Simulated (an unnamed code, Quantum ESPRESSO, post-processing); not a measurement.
# 1T-GeI2, 1 layer in a field-effect set-up, part 4 of 8

Wanted: induced charge and band edges of 1T-GeI2, 1 layer beside a charged plate.

Quantum ESPRESSO 7.5; plane-wave DFT, PBEsol, GBRV ultrasoft pseudopotentials; geometry by the unnamed code with PAW datasets.

So far. Step 3 (Ground state: neutral sheet, no gate): The run needed 11 iterations to bring the estimated error under 1e-07 Ry. Step 6 (Band structure: neutral sheet, no gate): Along this path the valence top lies between K and Γ and the conduction bottom at Γ.

**7. Self-consistent run: charge -0.0325 e against a gate**

gate = .true. adds a charged plate at zgate that balances tot_charge; a barrier (block_1 to block_2, block_height) keeps the electrons off it, and dipfield leaves the far side free of field. Negative tot_charge adds electrons. The total energies that the log prints beside a gate are not used here.

The input, g1.in:

```
&control
  prefix = 'g1'
  outdir = './out'
  pseudo_dir = './pseudo'
  calculation = 'scf'
  tprnfor = .true.
  tefield = .true.
  dipfield = .true.
  gate = .true.
/
&system
  ibrav = 0
  nat = 3
  ntyp = 2
  ecutwfc = 40
  ecutrho = 200
  occupations = 'smearing'
  smearing = 'fd'
  degauss = 0.004
  edir = 3
  emaxpos = 0.231812
  eopreg = 0.01
  eamp = 0.0
  zgate = 0.243812
  block = .true.
  block_1 = 0.159739
  block_2 = 0.327885
  block_height = 2.0
  tot_charge = -0.0325
  nbnd = 20
/
&electrons
  conv_thr = 1e-07
  mixing_beta = 0.4
  electron_maxstep = 120
  mixing_mode = 'local-TF'
  startingpot = 'file'
/
ATOMIC_SPECIES
  I   126.9045  i_pbesol_v1.uspp.F.UPF
  Ge  72.6300  ge_pbesol_v1.4.uspp.F.UPF
CELL_PARAMETERS angstrom
  4.30364384792087 -0.00000000000000 -0.00000000000000
  -2.15182192396044 3.72706490114009 -0.00000000000000
  -0.00000000000000 -0.00000000000000 23.78885438200000
ATOMIC_POSITIONS crystal
  I   0.666666666667 0.333333333333 0.426756704530
  Ge  0.000000000000 0.000000000000 0.500000223693
  I   0.333333333333 0.666666666667 0.573243071777
K_POINTS automatic
  12 12 1 0 0 0
```

Run with:

```bash
cp -r out/g0.save out/g1.save
OMP_NUM_THREADS=1 mpirun -n 4 pw.x -nk 4 -in g1.in > g1.out
```

The log of the run:

```text
[banner, memory and clock lines left out]
Program PWSCF v.7.5 starts
[citation notice left out]

[...]
Message from routine setup:
[...]
bravais-lattice index     =            0
     lattice parameter (alat)  =       8.1327  a.u.
     unit-cell volume          =    2574.9773 (a.u.)^3
     number of atoms/cell      =            3
     number of atomic types    =            2
     number of electrons       =        28.03
     number of Kohn-Sham states=           20
     kinetic-energy cutoff     =      40.0000  Ry
     charge density cutoff     =     200.0000  Ry
     scf convergence threshold =      1.0E-07
     mixing beta               =       0.4000
     number of iterations used =            8  local-TF  mixing
     Exchange-correlation= SLA  PW   PSX  PSC
                           (   1   4  10   8   0   0   0)

[...]
PseudoPot. # 1 for I  read from file:
     ./pseudo/i_pbesol_v1.uspp.F.UPF
     Pseudo is Ultrasoft + core correction, Zval =  7.0
     Generated by new atomic code, or converted to UPF format
     Using radial grid of  893 points,  6 beta functions with:
                l(1) =   0
                l(2) =   0
                l(3) =   1
                l(4) =   1
                l(5) =   2
                l(6) =   2
     Q(r) pseudized with  8 coefficients,  rinner =    1.500   1.500   1.500
                                                       1.500   1.500

     PseudoPot. # 2 for Ge read from file:
     ./pseudo/ge_pbesol_v1.4.uspp.F.UPF
     Pseudo is Ultrasoft + core correction, Zval = 14.0
     Generated by new atomic code, or converted to UPF format
     Using radial grid of  873 points,  6 beta functions with:
                l(1) =   0
                l(2) =   0
                l(3) =   1
                l(4) =   1
                l(5) =   2
                l(6) =   2
     Q(r) pseudized with  8 coefficients,  rinner =    1.400   1.400   1.400
                                                       1.400   1.400

     atomic species   valence    mass     pseudopotential
     I                 7.00   126.90450     I ( 1.00)
     Ge               14.00    72.63000     Ge( 1.00)

      6 Sym. Ops. (no inversion) found

                                    s                        frac. trans.

      isym =  1     identity

 cryst.   s( 1) = (     1          0          0      )
                  (     0          1          0      )
                  (     0          0          1      )

 cart.    s( 1) = (  1.0000000  0.0000000  0.0000000 )
                  (  0.0000000  1.0000000  0.0000000 )
                  (  0.0000000  0.0000000  1.0000000 )

      isym =  2     120 deg rotation - cryst. axis [0,0,1]

 cryst.   s( 2) = (     0          1          0      )
                  (    -1         -1          0      )
                  (     0          0          1      )

 cart.    s( 2) = ( -0.5000000 -0.8660254  0.0000000 )
                  (  0.8660254 -0.5000000  0.0000000 )
                  (  0.0000000  0.0000000  1.0000000 )

      isym =  3     120 deg rotation - cryst. axis [0,0,-1]

 cryst.   s( 3) = (    -1         -1          0      )
                  (     1          0          0      )
                  (     0          0          1      )

 cart.    s( 3) = ( -0.5000000  0.8660254  0.0000000 )
                  ( -0.8660254 -0.5000000  0.0000000 )
                  (  0.0000000  0.0000000  1.0000000 )

      isym =  4     inv. 180 deg rotation - cart. axis [1,0,0]

 cryst.   s( 4) = (    -1          0          0      )
                  (     1          1          0      )
                  (     0          0          1      )

 cart.    s( 4) = ( -1.0000000 -0.0000000  0.0000000 )
                  (  0.0000000  1.0000000  0.0000000 )
                  (  0.0000000  0.0000000  1.0000000 )

      isym =  5     inv. 180 deg rotation - cryst. axis [0,1,0]

 cryst.   s( 5) = (     1          1          0      )
                  (     0         -1          0      )
                  (     0          0          1      )

 cart.    s( 5) = (  0.5000000  0.8660254  0.0000000 )
                  (  0.8660254 -0.5000000  0.0000000 )
                  (  0.0000000  0.0000000  1.0000000 )

      isym =  6     inv. 180 deg rotation - cryst. axis [1,1,0]

 cryst.   s( 6) = (     0         -1          0      )
                  (    -1          0          0      )
                  (     0          0          1      )

 cart.    s( 6) = (  0.5000000 -0.8660254  0.0000000 )
                  ( -0.8660254 -0.5000000  0.0000000 )
                  (  0.0000000  0.0000000  1.0000000 )

[...]
number of k points=    19  Fermi-Dirac smearing, width (Ry)=  0.0040
[...]
Dense  grid:   123071 G-vectors     FFT dimensions: (  40,  40, 216)

     Smooth grid:    88129 G-vectors     FFT dimensions: (  36,  36, 192)

     Adding charged plate to compensate the charge of the system - add_gatefield
     see PRB 89, 245406 (2014), works only for 2D systems perpendicular to z
                                i.e. 3rd lattice vector is (0,0,c)

        prefactor of the potential in [Ha a.u.]:    -0.003565
               position of the gate within cell:     0.24381
         ion-gate + gate-gate contribution to the total energy:    -1.684382
                         gate-gate contribution:     0.000868

[...]
negative rho (up, down):  1.431E-03 0.000E+00

[...]
Dipole               -0.2708 Ry au,         -0.6882 Debye
[...]
total energy              =    -345.00944878 Ry
     estimated scf accuracy    <       0.00001939 Ry

     iteration #  6     ecut=    40.00 Ry     beta= 0.40
[...]
[...]
------------------
[...]
negative rho (up, down):  9.460E-04 0.000E+00

[...]
Dipole               -0.2691 Ry au,         -0.6839 Debye
[...]
total energy              =    -345.00945412 Ry
     estimated scf accuracy    <       0.00000553 Ry

     iteration #  7     ecut=    40.00 Ry     beta= 0.40
[...]
[...]
------------------
[...]
negative rho (up, down):  4.459E-04 0.000E+00

[...]
Dipole               -0.2726 Ry au,         -0.6929 Debye
[...]
total energy              =    -345.00945326 Ry
     estimated scf accuracy    <       0.00000282 Ry

     iteration #  8     ecut=    40.00 Ry     beta= 0.40
[...]
[...]
------------------
[...]
negative rho (up, down):  2.051E-04 0.000E+00

[...]
Dipole               -0.2773 Ry au,         -0.7047 Debye
[...]
total energy              =    -345.00945313 Ry
     estimated scf accuracy    <       0.00000079 Ry

     iteration #  9     ecut=    40.00 Ry     beta= 0.40
[...]
[...]
------------------
[...]
negative rho (up, down):  1.896E-04 0.000E+00

[...]
Dipole               -0.2777 Ry au,         -0.7059 Debye
[...]
total energy              =    -345.00945300 Ry
     estimated scf accuracy    <       0.00000068 Ry

     iteration # 10     ecut=    40.00 Ry     beta= 0.40
[...]
[...]
------------------
[...]
negative rho (up, down):  1.509E-04 0.000E+00

[...]
Dipole               -0.2787 Ry au,         -0.7085 Debye
[...]
End of self-consistent calculation

          k = 0.0000 0.0000 0.0000 ( 11029 PWs)   bands (ev):

   -27.2139 -27.2139 -27.2083 -27.2083 -27.2065 -15.6067 -14.9270  -9.6277
    -4.5200  -4.1541  -4.1541  -3.9164  -3.9164  -3.6831  -1.0851  -0.3960
    -0.3960   2.2535   2.7415   3.5416

     occupation numbers
     1.0000   1.0000   1.0000   1.0000   1.0000   1.0000   1.0000   1.0000
     1.0000   1.0000   1.0000   1.0000   1.0000   1.0000   0.9690   0.0001
     0.0001   0.0000   0.0000   0.0000

          k = 0.0000 0.0962 0.0000 ( 10981 PWs)   bands (ev):

   -27.2140 -27.2138 -27.2084 -27.2083 -27.2064 -15.5684 -14.9073  -9.6572
    -4.6593  -4.5084  -4.3182  -4.1557  -3.8579  -3.3379  -0.8291  -0.3824
    -0.3081   2.3348   2.8221   3.6561

     occupation numbers
     1.0000   1.0000   1.0000   1.0000   1.0000   1.0000   1.0000   1.0000
     1.0000   1.0000   1.0000   1.0000   1.0000   1.0000   0.2209   0.0001
     0.0000   0.0000   0.0000   0.0000

[...]
the Fermi energy is    -0.8977 ev

!    total energy              =    -345.00945312 Ry
     estimated scf accuracy    <       0.00000004 Ry
     smearing contrib. (-TS)   =      -0.00020079 Ry
     internal energy E=F+TS    =    -345.00925233 Ry

     The total energy is F=E-TS. E is the sum of the following terms:
     one-electron contribution =    -988.81830700 Ry
     hartree contribution      =     505.27799467 Ry
     xc contribution           =    -153.20987260 Ry
     ewald contribution        =     293.42493564 Ry
     electric field correction =       0.00037914 Ry
     gate field correction     =      -1.68438217 Ry

     convergence has been achieved in  10 iterations

     negative rho (up, down):  1.509E-04 0.000E+00

     Forces acting on atoms (cartesian axes, Ry/au):

     atom    1 type  1   force =     0.00000000    0.00000000    0.01725004
     atom    2 type  2   force =     0.00000000    0.00000000   -0.00133089
     atom    3 type  1   force =    -0.00000000   -0.00000000   -0.01591915
     The non-local contrib.  to forces
     atom    1 type  1   force =     0.00000000    0.00000000    0.13954505
     atom    2 type  2   force =     0.00000000    0.00000000    0.01071199
     atom    3 type  1   force =     0.00000000    0.00000000   -0.13182932
     The ionic contribution  to forces
     atom    1 type  1   force =    -0.00000000    0.00000000  -23.02459167
     atom    2 type  2   force =     0.00000000    0.00000000    0.00003803
     atom    3 type  1   force =     0.00000000   -0.00000000   23.02455365
     The local contribution  to forces
     atom    1 type  1   force =    -0.00000000    0.00000000   22.87442579
     atom    2 type  2   force =     0.00000000    0.00000000   -0.09393437
     atom    3 type  1   force =     0.00000000   -0.00000000  -22.95702597
     The core correction contribution to forces
     atom    1 type  1   force =     0.00000000   -0.00000000   -0.01833824
     atom    2 type  2   force =     0.00000000   -0.00000000   -0.00036049
     atom    3 type  1   force =    -0.00000000    0.00000000    0.01668223
     The Hubbard contrib.    to forces
     atom    1 type  1   force =     0.00000000    0.00000000    0.00000000
     atom    2 type  2   force =     0.00000000    0.00000000    0.00000000
     atom    3 type  1   force =     0.00000000    0.00000000    0.00000000
     The SCF correction term to forces
     atom    1 type  1   force =    -0.00000000   -0.00000000   -0.00024138
     atom    2 type  2   force =    -0.00000000   -0.00000000   -0.00030626
     atom    3 type  1   force =    -0.00000000    0.00000000   -0.00012787

     Gate contribution to forces:
     atom    1 type  1   force =     0.00000000    0.00000000    0.03164866
     atom    2 type  2   force =     0.00000000    0.00000000    0.04867488
     atom    3 type  1   force =     0.00000000    0.00000000    0.01702630

     Total force =     0.023511     Total SCF correction =     0.000410

[...]
```

Numbers from this step:

- Fermi energy: -0.8977 eV

The run needed 10 iterations to bring the estimated error under 1e-07 Ry.

**8. Density by pp.x**

The input, g1.rho.in:

```
&inputpp
  prefix = 'g1'
  outdir = './out'
  filplot = 'g1.rho.dat'
  plot_num = 0
/
```

Run with:

```bash
OMP_NUM_THREADS=1 mpirun -n 4 pp.x -in g1.rho.in > g1.rho.out
```

Read from the output:

| Property | Result |
| --- | --- |
| electrons by integration | 28.03 e |

The density integrates to 28.033 electrons, as the 28.03 of the input ask.

**9. Electrostatic potential**

The potential should show the barrier, the kink at the plate, the step of the dipole correction and a flat far side.

The input, g1.pot.in:

```
&inputpp
  prefix = 'g1'
  outdir = './out'
  filplot = 'g1.pot.dat'
  plot_num = 11
/
```

Run with:

```bash
OMP_NUM_THREADS=1 mpirun -n 4 pp.x -in g1.pot.in > g1.pot.out
```

The log of the run:

```text
[banner, memory and clock lines left out]
Program POST-PROC v.7.5 starts
[citation notice left out]

[...]
./out/g1.save/

[...]
negative rho (up, down):  1.509E-04 0.000E+00

     Adding external electric field

     Computed dipole along edir(3) :
        Dipole               -0.2787 Ry au,         -0.7085 Debye
        Dipole field         -0.0014 Ry au,

        Potential amp.        0.1211 Ry
        Total length         44.5049 bohr

     Calling punch_plot, plot_num =  11

     Adding external electric field

     Computed dipole along edir(3) :
        Dipole               -0.2787 Ry au,         -0.7085 Debye
        Dipole field         -0.0014 Ry au,

        Potential amp.        0.1211 Ry
        Total length         44.5049 bohr

     Writing data to file  g1.pot.dat
     Message from routine chdens:
     namelist plot not found or invalid, exiting
```

Electrostatic potential energy of an electron, with the sawtooth; zero at the Fermi level. Table of potential energy, planar mean by z:

z (Å), potential energy, planar mean (eV) and a bar from the least value:
```
      0.0        3.8 ###########
      0.5        3.8 ###########
      1.0        3.8 ###########
      1.5        3.8 ###########
      2.0        3.8 ###########
      2.5        3.8 ###########
      3.0        3.8 ###########
      3.5        3.8 ###########
      4.0       25.3 ##########################
      4.5       31.0 ##############################
      5.0       31.0 ##############################
      5.5       31.0 ##############################
      6.0       29.4 #############################
      6.5       29.6 #############################
      7.0       29.8 #############################
      7.5       29.6 #############################
      8.0        2.9 ##########
      8.5        2.9 ##########
      9.0        1.9 ##########
      9.5       -3.8 ######
     10.0      -11.4 
     10.5       -9.7 #
     11.0       -3.3 ######
     11.5       -4.6 #####
     12.0       -5.4 ####
     12.5       -3.4 ######
     13.0       -5.5 ####
     13.5      -11.6 
     14.0       -8.7 ##
     14.5       -0.3 ########
     15.0        2.9 ##########
     15.5        3.6 ###########
     16.0        3.8 ###########
     16.5        3.8 ###########
     17.0        3.8 ###########
     17.5        3.8 ###########
     18.0        3.8 ###########
     18.5        3.8 ###########
     19.0        3.8 ###########
     19.5        3.8 ###########
     20.0        3.8 ###########
     20.5        3.8 ###########
     21.0        3.8 ###########
     21.5        3.8 ###########
     22.0        3.8 ###########
     22.5        3.8 ###########
     23.0        3.8 ###########
     23.5        3.8 ###########
```

**10. Induced charge**

Planar mean against z:

```csv
z (Å),planar mean (e/Å³)
4,-3.8e-8
5,-6.2e-7
6,-1.1e-5
7,-1.9e-4
8,-7.0e-4
9,0.00179
10,1.0e-3
11,4.1e-4
12,-2.3e-4
13,2.5e-4
14,-2.6e-5
15,-3.4e-5
16,1.6e-7
17,8.8e-7
18,1.9e-7
```

Table of running integral, electrons below z by z:

```csv
z (Å),"running integral, electrons below z (e/Å²)"
4.5,-6.3e-8
5.0,-2.6e-7
5.5,-1.0e-6
6.0,-4.4e-6
6.5,-1.8e-5
7.0,-7.8e-5
7.5,-3.0e-4
8.0,-6.8e-4
8.5,-8.1e-4
9.0,-2.4e-4
9.5,8.7e-4
10.0,0.00157
10.5,0.00178
11.0,0.00196
11.5,0.00203
12.0,0.00191
12.5,0.00189
13.0,0.00201
13.5,0.00208
14.0,0.00209
14.5,0.00206
15.0,0.00203
15.5,0.00203
16.0,0.00202
16.5,0.00203
17.0,0.00203
17.5,0.00203
18.0,0.00203
18.5,0.00203
19.0,0.00203
19.5,0.00203
20.0,0.00203
20.5,0.00203
21.0,0.00203
21.5,0.00203
22.0,0.00203
22.5,0.00203
23.0,0.00203
23.5,0.00203
```

[end of part 4 of 8]

[Logs are printed without paths, hosts, clocks, repeated set-up lines and the standing remarks that a program may print on its own settings, such as how far it seeks lower states.]

[Hosts, paths, dates, database ids (printed as entryN), source tags and the programs' standing remarks are cut or masked in the printed files.]

[Maps of the electrostatic potential energy from the unnamed code leave out the sawtooth potential of an applied field or a dipole correction, so their vacuum need not be flat; planar profiles and work functions include it.]
